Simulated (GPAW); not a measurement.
**Geometry or basis: what sets the conductance of CN in line between two Fe chains**

Aim: the conductance of CN in line between two Fe chains after relaxation, and whether geometry, basis or functional moves it most.

Main program and level: GPAW 26.7.0; GPAW LCAO, PAW setups; relaxation of the junction within the symmetry of its start, lead ends held, in the first sound run; inputs show where later runs differ.

## (1) The structure

The cell holds 14 atoms: 12 Fe, 1 C and 1 N. Its edges and angles: a = 9.000 Å, b = 9.000 Å, c = 29.426 Å, α = 90.0°, β = 90.0°, γ = 90.0°. Regions: left lead, 6 atoms (6 Fe); channel, 2 atoms (1 C and 1 N); right lead, 6 atoms (6 Fe). Vacuum lies along a and b. The structure is stacked along c, and the current runs across the ab planes.

## (2) Relaxing the atoms

Transmission follows bond lengths closely, so the atoms between the held lead ends are relaxed first, within whatever symmetry the start has.

Input file run.py:

```python
import json
from ase import Atoms
from ase.constraints import FixAtoms
from ase.optimize import BFGS
from gpaw import GPAW, FermiDirac

device = Atoms(
    ['Fe', 'Fe', 'Fe', 'Fe', 'Fe', 'Fe', 'C', 'N', 'Fe', 'Fe', 'Fe', 'Fe', 'Fe', 'Fe'],
    positions=[
        [4.50000, 4.50000, 1.13000],
        [4.50000, 4.50000, 3.39000],
        [4.50000, 4.50000, 5.65000],
        [4.50000, 4.50000, 7.91000],
        [4.50000, 4.50000, 10.17000],
        [4.50000, 4.50000, 12.43000],
        [4.50000, 4.50000, 14.13520],
        [4.50000, 4.50000, 15.31520],
        [4.50000, 4.50000, 16.99630],
        [4.50000, 4.50000, 19.25630],
        [4.50000, 4.50000, 21.51630],
        [4.50000, 4.50000, 23.77630],
        [4.50000, 4.50000, 26.03630],
        [4.50000, 4.50000, 28.29630]],
    cell=[[9.0, 0.0, 0.0], [0.0, 9.0, 0.0], [0.0, 0.0, 29.4263]],
    pbc=True,
    magmoms=[3.0, 3.0, 3.0, 3.0, 3.0, 3.0, 0.0, 0.0, 3.0, 3.0, 3.0, 3.0, 3.0, 3.0])

device.set_constraint(FixAtoms([0, 1, 2, 3, 4, 9, 10, 11, 12, 13]))
device.calc = GPAW(mode='lcao', basis='dzp', xc='PBE', h=0.18,
                   kpts={'size': (1, 1, 3), 'gamma': True},
                   symmetry={'tolerance': 1e-3, 'extra_ids': [1, 1, 1, 1, 1, 0, 0, 0, 0, 1, 1, 1, 1, 1]},
                   occupations=FermiDirac(0.1), maxiter=250,
                   mixer=dict(beta=0.05, nmaxold=8, weight=100.0),
                   convergence=dict(density=0.0001), txt='relax.txt')
path = []
opt = BFGS(device, maxstep=0.15)
opt.attach(lambda: path.append((device.get_potential_energy(), device.positions.tolist(), device.get_forces().tolist())))
relaxed = bool(opt.run(fmax=0.05, steps=50))
json.dump(dict(relaxed=relaxed, path=path, positions=device.positions.tolist(), moments=device.get_magnetic_moments().tolist(),
               forces=device.get_forces(apply_constraint=False).tolist()), open('result.json', 'w'))
```

The run is started by

```bash
$ OMP_NUM_THREADS=1 OPENBLAS_NUM_THREADS=1 python run.py
```

Output:

```text
Step          Energy          fmax
BFGS:    0      -74.276882        4.018505
BFGS:    1      -74.557133        2.133140
BFGS:    2      -74.733762        0.825115
BFGS:    3      -74.727894        1.621357
BFGS:    4      -74.739622        0.049393
```

Run time: 19 min. Hardware: 1 thread of Arm Neoverse V1, shared host; peak memory 1.6 GiB.

The steps of the relaxation:

| step | energy less that of the first step (eV) | largest force (eV/Å) |
| --- | --- | --- |
| 1 | 0.0000 | 4.0185 |
| 2 | -0.2910 | 2.1331 |
| 3 | -0.4841 | 0.8251 |
| 4 | -0.4822 | 1.6214 |
| 5 | -0.4928 | 0.0494 |

The atoms that moved most (Å):

| atom | dx | dy | dz | length |
| --- | --- | --- | --- | --- |
| Fe9 | 0.000 | 0.000 | 0.146 | 0.146 |
| Fe6 | 0.000 | 0.000 | -0.130 | 0.130 |
| C7 | 0.000 | 0.000 | -0.013 | 0.013 |

Final coordinates:

```cif
data_structure
_symmetry_space_group_name_H-M 'P 1'
_symmetry_Int_Tables_number 1
_cell_length_a 9.0000
_cell_length_b 9.0000
_cell_length_c 29.4263
_cell_angle_alpha 90.000
_cell_angle_beta 90.000
_cell_angle_gamma 90.000
_cell_volume 2383.53
loop_
_atom_site_label
_atom_site_type_symbol
_atom_site_fract_x
_atom_site_fract_y
_atom_site_fract_z
_atom_site_occupancy
Fe1 Fe 0.50000 0.50000 0.03840 1
Fe2 Fe 0.50000 0.50000 0.11520 1
Fe3 Fe 0.50000 0.50000 0.19201 1
Fe4 Fe 0.50000 0.50000 0.26881 1
Fe5 Fe 0.50000 0.50000 0.34561 1
Fe6 Fe 0.50000 0.50000 0.41798 1
C7 C 0.50000 0.50000 0.47990 1
N8 N 0.50000 0.50000 0.52046 1
Fe9 Fe 0.50000 0.50000 0.58255 1
Fe10 Fe 0.50000 0.50000 0.65439 1
Fe11 Fe 0.50000 0.50000 0.73119 1
Fe12 Fe 0.50000 0.50000 0.80799 1
Fe13 Fe 0.50000 0.50000 0.88480 1
Fe14 Fe 0.50000 0.50000 0.96160 1
```

Numbers from this step:

| Property | Result |
| --- | --- |
| sum of the site moments | 36.91 μB |

Site moment by atom:

| atom | site moment (μB) |
| --- | --- |
| Fe1 | 3.13 |
| Fe2 | 3.11 |
| Fe3 | 3.12 |
| Fe4 | 3.13 |
| Fe5 | 3.08 |
| Fe6 | 2.82 |
| C7 | -0.01 |
| N8 | 0.01 |
| Fe9 | 2.97 |
| Fe10 | 3.07 |
| Fe11 | 3.14 |
| Fe12 | 3.11 |
| Fe13 | 3.11 |
| Fe14 | 3.12 |

The relaxation lowered the energy of the cell by 0.493 eV (energies extrapolated to zero smearing; the optimiser's log prints free energies). The largest force left on a free atom is 0.049 eV/Å.

## (3) GPAW, dzp

Localised orbitals split the wire into layers that couple to their neighbours alone, which is what the Green's function method needs; double zeta with polarisation is the usual level for numbers.

This step: GPAW LCAO, PAW setups; Landauer transmission from Green's functions with principal layers (ASE), zero bias (GPAW 26.7.0).

Input file run.py:

```python
import json
import numpy as np
from ase import Atoms
from ase.transport.calculators import TransportCalculator
from gpaw import GPAW, FermiDirac
from gpaw.lcao.tools import get_lcao_hamiltonian
from scipy.linalg import eigh

# The junction with lead layers at both ends, along the third cell vector
device = Atoms(
    ['Fe', 'Fe', 'Fe', 'Fe', 'Fe', 'Fe', 'C', 'N', 'Fe', 'Fe', 'Fe', 'Fe', 'Fe', 'Fe'],
    positions=[
        [4.50000, 4.50000, 1.13000],
        [4.50000, 4.50000, 3.39000],
        [4.50000, 4.50000, 5.65000],
        [4.50000, 4.50000, 7.91000],
        [4.50000, 4.50000, 10.17000],
        [4.50000, 4.50000, 12.29950],
        [4.50000, 4.50000, 14.12175],
        [4.50000, 4.50000, 15.31530],
        [4.50000, 4.50000, 17.14236],
        [4.50000, 4.50000, 19.25630],
        [4.50000, 4.50000, 21.51630],
        [4.50000, 4.50000, 23.77630],
        [4.50000, 4.50000, 26.03630],
        [4.50000, 4.50000, 28.29630]],
    cell=[[9.0, 0.0, 0.0], [0.0, 9.0, 0.0], [0.0, 0.0, 29.4263]],
    pbc=True,
    magmoms=[3.0, 3.0, 3.0, 3.0, 3.0, 3.0, 0.0, 0.0, 3.0, 3.0, 3.0, 3.0, 3.0, 3.0])

# One principal layer of the lead: the first 3 atoms of the device
lead = Atoms(
    ['Fe', 'Fe', 'Fe'],
    positions=[
        [4.50000, 4.50000, 1.13000],
        [4.50000, 4.50000, 3.39000],
        [4.50000, 4.50000, 5.65000]],
    cell=[[9.0, 0.0, 0.0], [0.0, 9.0, 0.0], [0.0, 0.0, 6.78]],
    pbc=True,
    magmoms=[3.0, 3.0, 3.0])

settings = dict(mode='lcao', basis='dzp', xc='PBE', h=0.18,
                occupations=FermiDirac(0.1), maxiter=250,
                mixer=dict(beta=0.05, nmaxold=8, weight=100.0),
                convergence=dict(density=0.0001))
energies = np.arange(-2, 2 + 1e-9, 0.025)
eta = 0.0001
n1, n2 = 1, 1
# k and -k transmit alike, so half of the mesh across the current serves
mesh = [(i, j) for i in range(n1) for j in range(n2) if (i, j) <= (-i % n1, -j % n2)]
weights = np.array([1 if (i, j) == (-i % n1, -j % n2) else 2 for i, j in mesh]) / (n1 * n2)

# [... helper functions left out ...]
fermi_lead = ground_state(lead, (1, 1, 17), 'lead.txt')
fermi_device = ground_state(device, (1, 1, 3), 'device.txt')
# [... loop over the mesh left out, but for ...]
        # Shift the lead onto the potential of the device's first layer
        shift = ((H[:, 0, 0] - H0[:, 0, 0]) / S0[0, 0]).real.mean()
# [...]
kT = 8.617333e-5 * 300
bias = [0.1, 0.2, 0.5, 1.0, 1.5, 2.0]
# [... integrals and printing left out ...]
```

Output:

```text
basis functions: device 206, principal layer 45
Fermi level: lead -1.7343 eV, device -1.9328 eV; lead shifted by 0.0246 eV
largest coupling past the next layer 5.77e-05 eV, largest misfit of the first layer 0.150 eV
  E-E_F (eV)   T up        T down      [channel counts left out]
    -2.000    1.0567e+00  2.0309e-02
    -1.975    1.0578e+00  2.0238e-02
    -1.950    1.0630e+00  2.0162e-02
    -1.925    1.0724e+00  2.0082e-02
    -1.900    1.0861e+00  1.9996e-02
    -1.875    1.1038e+00  1.9906e-02
    -1.850    1.1256e+00  1.9811e-02
    -1.825    1.1511e+00  1.9711e-02
    -1.800    1.1799e+00  1.9606e-02
    -1.775    1.2114e+00  1.9496e-02
    -1.750    1.2452e+00  1.9382e-02
    -1.725    1.2803e+00  1.9261e-02
    -1.700    1.3158e+00  1.9136e-02
    -1.675    1.3511e+00  1.9003e-02
    -1.650    1.3852e+00  1.8865e-02
    -1.625    1.4177e+00  1.8719e-02
[...]
1.825    4.0271e-02  1.6426e+00
     1.850    4.0267e-02  1.5165e+00
     1.875    4.0261e-02  1.2692e+00
     1.900    4.0251e-02  8.2248e-01
     1.925    4.0239e-02  1.5520e-01
     1.950    4.0224e-02  4.2964e-02
     1.975    4.0205e-02  4.3117e-02
     2.000    4.0184e-02  4.3254e-02
conductance at 300 K: 0.4976 G0 a cell; thermopower 2.194 uV/K
current from the zero-bias T(E) at 0.1 V: 3.859 uA
current from the zero-bias T(E) at 0.2 V: 7.7396 uA
current from the zero-bias T(E) at 0.5 V: 19.721 uA
current from the zero-bias T(E) at 1.0 V: 41.839 uA
current from the zero-bias T(E) at 1.5 V: 67.016 uA
current from the zero-bias T(E) at 2.0 V: 94.106 uA
```

Wall time 9.2 min (1 thread); peak memory 1.7 GiB.

This step gave:

- conductance: 0.4976 G₀
- largest coupling past the next principal layer: 5.77e-5 eV
- largest misfit of the first principal layer: 0.1503 eV
- shift that aligns the lead: 0.02458 eV
- basis functions of the junction: 206
- basis functions of a principal layer: 45
- transmission at the Fermi level, spin up: 0.04531
- transmission at the Fermi level, spin down: 0.9473

Each spin. Transmission, zone mean against energy, zero at the Fermi level:

| energy (eV) | T, spin up | T, spin down |
| --- | --- | --- |
| -2.000 | 1.06 | 0.0203 |
| -1.800 | 1.18 | 0.0196 |
| -1.600 | 1.45 | 0.0186 |
| -1.400 | 1.68 | 0.0169 |
| -1.275 | 1.94 | 0.0153 |
| -1.200 | 1.88 | 1.74 |
| -1.000 | 0.0941 | 1.17 |
| -0.800 | 0.0696 | 1.21 |
| -0.600 | 0.0595 | 1.28 |
| -0.400 | 0.0533 | 1.19 |
| -0.200 | 0.0487 | 1.05 |
| 0.000 | 0.0453 | 0.947 |
| 0.200 | 0.0429 | 0.936 |
| 0.400 | 0.0413 | 1.02 |
| 0.600 | 0.0403 | 1.21 |
| 0.800 | 0.0399 | 1.42 |
| 1.000 | 0.0397 | 1.58 |
| 1.200 | 0.0398 | 1.66 |
| 1.400 | 0.0400 | 1.70 |
| 1.600 | 0.0402 | 1.73 |
| 1.725 | 0.0403 | 1.75 |
| 1.800 | 0.0403 | 1.70 |
| 2.000 | 0.0402 | 0.0433 |

Not self-consistent under bias; the bias window is split evenly. The current through one cell, from the zero-bias transmission by bias:

| bias (V) | current through one cell, from the zero-bias transmission (μA) |
| --- | --- |
| 0.100 | 3.86 |
| 0.200 | 7.74 |
| 0.500 | 19.7 |
| 1.000 | 41.8 |
| 1.500 | 67.0 |
| 2.000 | 94.1 |

The transmission of the three most open eigenchannels by energy, zero at the Fermi level:

| energy (eV) | channel 1 up | channel 2 up | channel 3 up | channel 1 down | channel 2 down | channel 3 down |
| --- | --- | --- | --- | --- | --- | --- |
| -2.0000 | 0.497 | 0.497 | 0.0626 | 0.0203 | 0 | 0 |
| -1.7500 | 0.597 | 0.597 | 0.0506 | 0.0194 | 0 | 0 |
| -1.5000 | 0.744 | 0.744 | 0.0613 | 0.0179 | 0 | 0 |
| -1.2500 | 0.927 | 0.927 | 0.0779 | 0.667 | 0.667 | 0.0149 |
| -1.0000 | 0.0941 | 4.4e-10 | 4.4e-10 | 0.583 | 0.583 | 0.00416 |
| -0.7500 | 0.0665 | 0 | 0 | 0.595 | 0.595 | 0.0454 |
| -0.5000 | 0.0558 | 0 | 0 | 0.608 | 0.608 | 0.0372 |
| -0.2500 | 0.0497 | 0 | 0 | 0.525 | 0.525 | 0.0311 |
| 0.0000 | 0.0453 | 0 | 0 | 0.459 | 0.459 | 0.0282 |
| 0.2500 | 0.0424 | 0 | 0 | 0.459 | 0.459 | 0.0289 |
| 0.5000 | 0.0408 | 0 | 0 | 0.535 | 0.535 | 0.0335 |
| 0.7500 | 0.0399 | 0 | 0 | 0.665 | 0.665 | 0.0396 |
| 1.0000 | 0.0397 | 0 | 0 | 0.766 | 0.766 | 0.0429 |
| 1.2500 | 0.0399 | 0 | 0 | 0.809 | 0.809 | 0.0457 |
| 1.5000 | 0.0401 | 0 | 0 | 0.835 | 0.835 | 0.0439 |
| 1.7500 | 0.0403 | 0 | 0 | 0.853 | 0.853 | 0.0410 |
| 2.0000 | 0.0402 | 0 | 0 | 0.0433 | 5.0e-10 | 5.0e-10 |

Couplings past the next layer reach 5.8e-5 eV, small enough to drop; the matrix elements of the cell's first layer differ from the bulk lead's by up to 0.15 eV. That layer keeps its own values in the calculation, and only beyond it is the lead taken as perfect. The Fermi levels of lead and junction count from different zeros of potential, one for each periodic cell; with both set to zero, the small remaining shift is what aligns them. By hand: G = 0.4976 × 77.48 μS = 38.6 μS, a resistance of 25.9 kΩ; at 0.1 V a linear junction would pass 3.86 μA, and the integral over the bias window gives 3.86 μA.

## (4) GPAW, szp: basis = "szp(dzp)"

One radial function a shell plus polarisation makes the matrices smaller; the question is what that costs.

run.py: that of step 3 with these lines changed.

```diff
@@ -41,3 +41,3 @@
 
-settings = dict(mode='lcao', basis='dzp', xc='PBE', h=0.18,
+settings = dict(mode='lcao', basis='szp(dzp)', xc='PBE', h=0.18,
                 occupations=FermiDirac(0.1), maxiter=250,
```

Output:

```text
basis functions: device 126, principal layer 27
Fermi level: lead -0.0826 eV, device -0.4460 eV; lead shifted by -0.0277 eV
largest coupling past the next layer 5.85e-05 eV, largest misfit of the first layer 0.150 eV
  E-E_F (eV)   T up        T down      [channel counts left out]
    -2.000    1.1264e+00  1.7894e-02
    -1.975    1.1629e+00  1.7617e-02
    -1.950    1.1612e+00  1.7327e-02
    -1.925    1.1748e+00  1.7023e-02
    -1.900    1.1890e+00  1.6705e-02
    -1.875    1.2036e+00  1.6372e-02
    -1.850    1.2188e+00  1.6023e-02
    -1.825    1.2351e+00  1.5658e-02
    -1.800    1.2527e+00  1.5276e-02
    -1.775    1.2721e+00  1.4876e-02
    -1.750    1.2937e+00  1.4457e-02
    -1.725    1.3179e+00  1.4020e-02
    -1.700    1.3451e+00  1.3563e-02
    -1.675    1.3755e+00  1.3085e-02
    -1.650    1.4092e+00  1.2587e-02
    -1.625    1.4462e+00  1.2068e-02
[...]
1.825    5.1983e-02  1.5832e+00
     1.850    5.1877e-02  1.5591e+00
     1.875    5.1772e-02  1.5338e+00
     1.900    5.1667e-02  1.5079e+00
     1.925    5.1562e-02  1.4818e+00
     1.950    5.1458e-02  1.4526e+00
     1.975    5.1355e-02  1.3986e+00
     2.000    5.1252e-02  9.9494e-01
conductance at 300 K: 0.58116 G0 a cell; thermopower 5.883 uV/K
current from the zero-bias T(E) at 0.1 V: 4.5047 uA
current from the zero-bias T(E) at 0.2 V: 9.0198 uA
current from the zero-bias T(E) at 0.5 V: 22.677 uA
current from the zero-bias T(E) at 1.0 V: 45.676 uA
current from the zero-bias T(E) at 1.5 V: 69.902 uA
current from the zero-bias T(E) at 2.0 V: 97.222 uA
```

Elapsed: 3.3 min, on 1 thread; peak memory 1.7 GiB.

This step gave:

- conductance: 0.5812 G₀
- largest coupling past the next principal layer: 5.85e-5 eV
- largest misfit of the first principal layer: 0.1498 eV
- shift that aligns the lead: -0.02766 eV
- basis functions of the junction: 126
- basis functions of a principal layer: 27
- transmission at the Fermi level, spin up: 0.06002
- transmission at the Fermi level, spin down: 1.101

Each spin. Transmission, zone mean against energy, zero at the Fermi level:

| energy (eV) | T, spin up | T, spin down |
| --- | --- | --- |
| -2.000 | 1.13 | 0.0179 |
| -1.800 | 1.25 | 0.0153 |
| -1.600 | 1.49 | 0.0115 |
| -1.400 | 1.86 | 0.00637 |
| -1.200 | 1.91 | 4.0e-4 |
| -1.150 | 1.93 | 2.0e-4 |
| -1.050 | 0.0633 | 1.74 |
| -1.000 | 0.0632 | 1.34 |
| -0.800 | 0.0627 | 1.04 |
| -0.600 | 0.0621 | 1.02 |
| -0.400 | 0.0614 | 1.20 |
| -0.200 | 0.0607 | 1.27 |
| 0.000 | 0.0600 | 1.10 |
| 0.200 | 0.0593 | 0.970 |
| 0.400 | 0.0584 | 1.05 |
| 0.600 | 0.0576 | 1.32 |
| 0.800 | 0.0567 | 1.55 |
| 1.000 | 0.0557 | 1.59 |
| 1.200 | 0.0548 | 1.64 |
| 1.400 | 0.0539 | 1.66 |
| 1.575 | 0.0531 | 1.69 |
| 1.600 | 0.0530 | 1.69 |
| 1.800 | 0.0521 | 1.61 |
| 2.000 | 0.0513 | 0.995 |

Not self-consistent under bias; the bias window is split evenly. Table of current through one cell, from the zero-bias transmission by bias:

| bias (V) | current through one cell, from the zero-bias transmission (μA) |
| --- | --- |
| 0.100 | 4.50 |
| 0.200 | 9.02 |
| 0.500 | 22.7 |
| 1.000 | 45.7 |
| 1.500 | 69.9 |
| 2.000 | 97.2 |

Transmission of the three most open eigenchannels against energy, zero at the Fermi level:

| energy (eV) | channel 1 up | channel 2 up | channel 3 up | channel 1 down | channel 2 down | channel 3 down |
| --- | --- | --- | --- | --- | --- | --- |
| -2.0000 | 0.519 | 0.519 | 0.0874 | 0.0179 | 0 | 0 |
| -1.7500 | 0.606 | 0.606 | 0.0820 | 0.0145 | 0 | 0 |
| -1.5000 | 0.789 | 0.789 | 0.0834 | 0.00913 | 0 | 0 |
| -1.2500 | 0.914 | 0.914 | 0.0627 | 0.00172 | 2.3e-11 | 2.3e-11 |
| -1.0000 | 0.0632 | 5.7e-9 | 5.7e-9 | 0.621 | 0.621 | 0.100 |
| -0.7500 | 0.0626 | 0 | 0 | 0.469 | 0.469 | 0.0782 |
| -0.5000 | 0.0618 | 0 | 0 | 0.535 | 0.535 | 0.0617 |
| -0.2500 | 0.0609 | 0 | 0 | 0.614 | 0.614 | 0.0489 |
| 0.0000 | 0.0600 | 0 | 0 | 0.528 | 0.528 | 0.0432 |
| 0.2500 | 0.0591 | 0 | 0 | 0.463 | 0.463 | 0.0411 |
| 0.5000 | 0.0580 | 0 | 0 | 0.562 | 0.562 | 0.0420 |
| 0.7500 | 0.0569 | 0 | 0 | 0.730 | 0.730 | 0.0452 |
| 1.0000 | 0.0557 | 0 | 0 | 0.786 | 0.786 | 0.0231 |
| 1.2500 | 0.0546 | 0 | 0 | 0.788 | 0.788 | 0.0634 |
| 1.5000 | 0.0534 | 0 | 0 | 0.808 | 0.808 | 0.0635 |
| 1.7500 | 0.0523 | 0 | 0 | 0.791 | 0.791 | 0.0593 |
| 2.0000 | 0.0513 | 0 | 0 | 0.470 | 0.470 | 0.0545 |

Site moment by atom:

| atom | site moment (μB) |
| --- | --- |
| Fe1 | 3.19 |
| Fe2 | 3.16 |
| Fe3 | 3.14 |
| Fe4 | 3.20 |
| Fe5 | 3.18 |
| Fe6 | 2.76 |
| C7 | -0.03 |
| N8 | -0.01 |
| Fe9 | 2.91 |
| Fe10 | 3.16 |
| Fe11 | 3.21 |
| Fe12 | 3.15 |
| Fe13 | 3.15 |
| Fe14 | 3.18 |

The conductance, 0.581 G₀, lies 17 % above that of the dzp run.

## (5) GPAW, sz: basis = "sz(dzp)"

One function for each valence shell of the setup, as for a first survey of a large system.

run.py: that of step 4 with these lines changed.

```diff
@@ -41,3 +41,3 @@
 
-settings = dict(mode='lcao', basis='szp(dzp)', xc='PBE', h=0.18,
+settings = dict(mode='lcao', basis='sz(dzp)', xc='PBE', h=0.18,
                 occupations=FermiDirac(0.1), maxiter=250,
```

Output:

```text
basis functions: device 80, principal layer 18
Fermi level: lead 0.2384 eV, device -0.1610 eV; lead shifted by -0.0066 eV
largest coupling past the next layer 5.86e-05 eV, largest misfit of the first layer 0.166 eV
  E-E_F (eV)   T up        T down      [channel counts left out]
    -2.000    8.4225e-01  1.1712e-02
    -1.975    8.6690e-01  1.1281e-02
    -1.950    8.9457e-01  1.0843e-02
[...]
1.975    6.3634e-02  1.7221e+00
     2.000    6.3882e-02  1.3451e+00
conductance at 300 K: 0.71699 G0 a cell; thermopower 4.503 uV/K
current from the zero-bias T(E) at 0.1 V: 5.547 uA
current from the zero-bias T(E) at 0.2 V: 11.045 uA
current from the zero-bias T(E) at 0.5 V: 26.847 uA
current from the zero-bias T(E) at 1.0 V: 50.052 uA
current from the zero-bias T(E) at 1.5 V: 72.476 uA
current from the zero-bias T(E) at 2.0 V: 100.49 uA
```

Wall time 3.3 min (1 thread); peak memory 1.6 GiB.

Numbers from this step:

* conductance: 0.7170 G₀
* largest coupling past the next principal layer: 5.86e-5 eV
* largest misfit of the first principal layer: 0.1665 eV
* shift that aligns the lead: -0.006577 eV
* basis functions of the junction: 80
* basis functions of a principal layer: 18
* transmission at the Fermi level, spin up: 0.05040
* transmission at the Fermi level, spin down: 1.390

Each spin. The transmission, zone mean by energy, zero at the Fermi level:

| energy (eV) | T, spin up | T, spin down |
| --- | --- | --- |
| -2.000 | 0.842 | 0.0117 |
| -1.900 | 0.960 | 0.00995 |
| -1.800 | 1.13 | 0.00810 |
| -1.700 | 1.35 | 0.00616 |
| -1.600 | 1.58 | 0.00415 |
| -1.525 | 1.88 | 0.00264 |
| -1.500 | 1.68 | 0.00215 |
| -1.400 | 1.83 | 4.3e-4 |
| -1.300 | 1.91 | 0.00769 |
| -1.200 | 1.50 | 0.0676 |
| -1.100 | 0.0496 | 1.93 |
| -1.000 | 0.0495 | 1.51 |
| -0.900 | 0.0494 | 1.25 |
| -0.800 | 0.0494 | 1.10 |
| -0.700 | 0.0493 | 1.02 |
| -0.600 | 0.0494 | 1.02 |
| -0.500 | 0.0494 | 1.10 |
| -0.400 | 0.0495 | 1.22 |
| -0.300 | 0.0497 | 1.35 |
| -0.200 | 0.0499 | 1.44 |
| -0.100 | 0.0501 | 1.45 |
| 0.000 | 0.0504 | 1.39 |
| 0.100 | 0.0507 | 1.28 |
| 0.200 | 0.0511 | 1.15 |
| 0.300 | 0.0515 | 1.06 |
| 0.400 | 0.0520 | 1.01 |
| 0.500 | 0.0525 | 1.04 |
| 0.600 | 0.0530 | 1.12 |
| 0.700 | 0.0536 | 1.26 |
| 0.800 | 0.0542 | 1.42 |
| 0.900 | 0.0549 | 1.61 |
| 1.000 | 0.0555 | 1.71 |
| 1.100 | 0.0562 | 1.76 |
| 1.200 | 0.0570 | 1.77 |
| 1.300 | 0.0577 | 1.76 |
| 1.400 | 0.0585 | 1.74 |
| 1.500 | 0.0593 | 1.72 |
| 1.600 | 0.0602 | 1.72 |
| 1.700 | 0.0611 | 1.73 |
| 1.800 | 0.0620 | 1.75 |
| 1.900 | 0.0629 | 1.74 |
| 2.000 | 0.0639 | 1.35 |

The conductance, 0.717 G₀, lies 44 % above that of the dzp run.

(Part 1 of 2 ends here.)

[Logs are printed without paths, hosts, clocks, repeated set-up lines and the standing remarks that a program may print on its own settings, such as how far it seeks lower states.]

[Hosts, paths, dates, database ids (printed as entryN), source tags and the programs' standing remarks are cut or masked in the printed files.]
